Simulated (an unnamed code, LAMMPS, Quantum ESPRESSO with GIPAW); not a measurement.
# Ti2Si10Ba5O29: predicting 17O parameters site by site

The model is a titanosilicate glass of 46 atoms, Ti2Si10Ba5O29, relaxed by DFT.

```xyz
46
Lattice="9.5983 -0.2619 -0.0590 -0.2619 8.5460 0.3139 -0.0590 0.3139 8.8601" Properties=species:S:1:pos:R:3 pbc="T T T"
Ti    8.2479    0.4986    5.2387
Ti    3.1078    4.9836    5.2988
Si    6.2056    8.1809    7.6149
Si    3.5815    6.6818    8.1456
Si    2.8959    2.0321    2.3943
Si    0.4833    6.9912    4.9027
Si    1.9292    0.5703    8.8474
Si    0.3873    6.5821    1.8277
Si    7.5360    5.7395    6.1197
Si    3.2385    5.0495    1.9661
Si    0.4847    3.1186    4.0660
Si    8.2503    3.9093    1.6337
Ba    6.0334    2.8490    8.5706
Ba    6.1517    3.1523    4.3176
Ba    0.4111    3.9867    7.6167
Ba    2.8871    0.8673    5.5901
Ba    6.3920    6.8668    2.5111
O     4.0706    1.7341    3.4270
O     2.8538    0.8678    1.2449
O    -0.4799    2.4684    5.2259
O     9.5200    6.6727    3.2837
O     6.2925    8.2652    0.2924
O     3.8826    5.2375    3.4437
O     8.8113    5.4060    1.0874
O     4.1132    3.6773    5.8392
O     6.6498    1.0042    6.3732
O     9.1880    5.6720    5.7479
O     2.0830    6.8212    5.0028
O     9.0857    3.7029    3.0571
O     2.8613    5.5450    7.2553
O     7.4351    7.2919    6.8692
O     1.4211    2.0663    3.2014
O     8.5415    2.7482    0.5782
O     4.8289    7.3053    7.2577
O     2.6378    7.9983    8.4023
O     1.7651    5.7231    1.7964
O     9.6905    8.2040    5.4265
O     1.5592    4.0318    4.9100
O     4.1526    5.7734    0.7681
O     1.5703    1.6630    7.7468
O     7.4812    0.3786    3.7433
O     6.6694    4.0850    1.9272
O     6.6563    5.7420    4.7845
O     7.2937    4.4875    7.0932
O     0.4819    7.9399    0.9414
O     3.0867    3.4618    1.5568
```

Atoms are numbered through the whole cell, in this order.

```tsv
atom	surroundings	further	mean bond (Å)	bridge angle (°)
O18	non-bridging Si-O	near 2 Ba	1.592	-
O19	bridging Si-O-Si	-	1.641	145
O20	bridging Si-O-Ti	near 2 Ba	1.780	130
O21	bridging Si-O-Si	near 1 Ba	1.641	142
O22	non-bridging Si-O	near 2 Ba	1.589	-
O23	bridging Si-O-Ti	near 2 Ba	1.825	132
O24	bridging Si-O-Si	near 2 Ba	1.663	127
O25	non-bridging Ti-O	near 2 Ba	1.735	-
O26	bridging Si-O-Ti	near 2 Ba	1.844	101
O27	bridging Si-O-Si	near 1 Ba	1.674	128
O28	bridging Si-O-Ti	near 1 Ba	1.868	125
O29	bridging Si-O-Si	near 1 Ba	1.640	151
O30	bridging Si-O-Ti	near 1 Ba	1.832	132
O31	O on 3 (SiSiTi)	-	1.893	-
O32	bridging Si-O-Si	near 1 Ba	1.667	140
O33	non-bridging Si-O	near 2 Ba	1.596	-
O34	bridging Si-O-Si	near 1 Ba	1.662	135
O35	bridging Si-O-Si	near 1 Ba	1.652	161
O36	bridging Si-O-Si	-	1.626	170
O37	bridging Si-O-Ti	near 1 Ba	1.769	130
O38	bridging Si-O-Ti	near 1 Ba	1.751	159
O39	bridging Si-O-Si	near 1 Ba	1.675	128
O40	non-bridging Si-O	near 2 Ba	1.592	-
O41	non-bridging Ti-O	near 2 Ba	1.685	-
O42	non-bridging Si-O	near 3 Ba	1.617	-
O43	non-bridging Si-O	near 2 Ba	1.599	-
O44	non-bridging Si-O	near 3 Ba	1.604	-
O45	bridging Si-O-Si	-	1.634	134
O46	bridging Si-O-Si	-	1.657	135
```

Estimate the calculated NMR parameters of the sites listed (PBE; shieldings by GIPAW, field gradients by a separate PAW run).

σ_iso holds no macroscopic shape term. C_Q is for 17O.

```tsv
atom	σ_iso (ppm)	C_Q (MHz)	η_Q
O18	93.0	-3.02	0.22
O19	197.6	-5.78	0.26
O20	29.6	-3.63	0.54
O21	193.1	-5.73	0.43
O22	94.8	-2.99	0.60
O23	51.3	-4.15	0.58
O24	185.2	-4.73	0.13
O25	-549.3	-1.13	0.97
O26	39.4	2.64	0.98
O27	159.9	-5.14	0.58
O28	89.3	-3.57	0.64
O29	193.2	-5.94	0.01
O30	46.5	4.26	0.99
O31	153.2	-4.73	0.90
O32	181.1	-6.08	0.23
O33	46.8	-2.75	0.26
O34	179.9	-5.40	0.38
O35	177.5	-6.10	0.16
O36	193.5	-6.40	0.08
O37	-22.8	2.95	0.99
O38	-43.4	-4.17	0.55
O39	186.4	-5.78	0.44
O40	92.4	-3.12	0.23
O41	-563.7	-1.09	0.55
O42	61.5	-2.47	0.19
O43	65.3	-2.79	0.04
O44	98.1	-2.95	0.23
O45	202.7	-5.72	0.39
O46	185.0	-5.41	0.32
```

Non-bridging oxygens have smaller couplings than bridging ones (mean P_Q 2.5 against 5.1 MHz), as their bonds to the modifiers are more ionic. Over the 12 sites of class bridging Si-O-Si, σ_iso falls with the mean bond length, by 5.3 ppm for each 0.01 Å (correlation -0.76). A cell this small, quenched at 50 K/ps, samples local units but gives no reliable shares of them. In tests on four oxide crystals this set-up gave field gradients 4 to 9 % above those of a second PAW code at oxygen, and 6 % below at Al in corundum. Spin-orbit coupling is missing, which matters for the heavy atoms and their light neighbours. Semilocal functionals place the empty d states of Ba and Ti too low, which deshields neighbouring O and F too much. The response used a single k-point, (¼, ¼, ¼). In tests on three oxide cells of about 25 atoms that left errors of 1 to 3.5 ppm on Si and Al, under 1 ppm on B, Li and H and 5 to 12 ppm on O (r.m.s., against a shifted 2×2×2 mesh); other nuclei were not tested. Spans missed by up to 10 ppm on Si and Al and by tens of ppm on O, so none are given for anions. The reference line of 17O has a scatter of 5.0 ppm.

Wall times in the study that this comes from, which may hold more runs than are used here (PBE, Ba5Ti2Si10O29, 46 atoms), on shared hosts:

| program | run | k-mesh | cutoff | hardware | wall time |
| --- | --- | --- | --- | --- | --- |
| unnamed code | SCF and fields at the nuclei | 2×2×2 | 420 eV | 4 threads of Arm Neoverse V2 | 40 s |

Each time is that of one step. Some steps read the files of earlier runs, which need not all be listed here.

[Logs are printed without paths, hosts, clocks, repeated set-up lines and the standing remarks that a program may print on its own settings, such as how far it seeks lower states.]

[Hosts, paths, dates, database ids (printed as entryN), source tags and the programs' standing remarks are cut or masked in the printed files.]

[Where a shifted k mesh is named, it is that of the shielding runs; field gradients and relaxations by the unnamed code can have run on the unshifted mesh.]

[This study's Quantum ESPRESSO runs used a patched development version (8.0dev).]
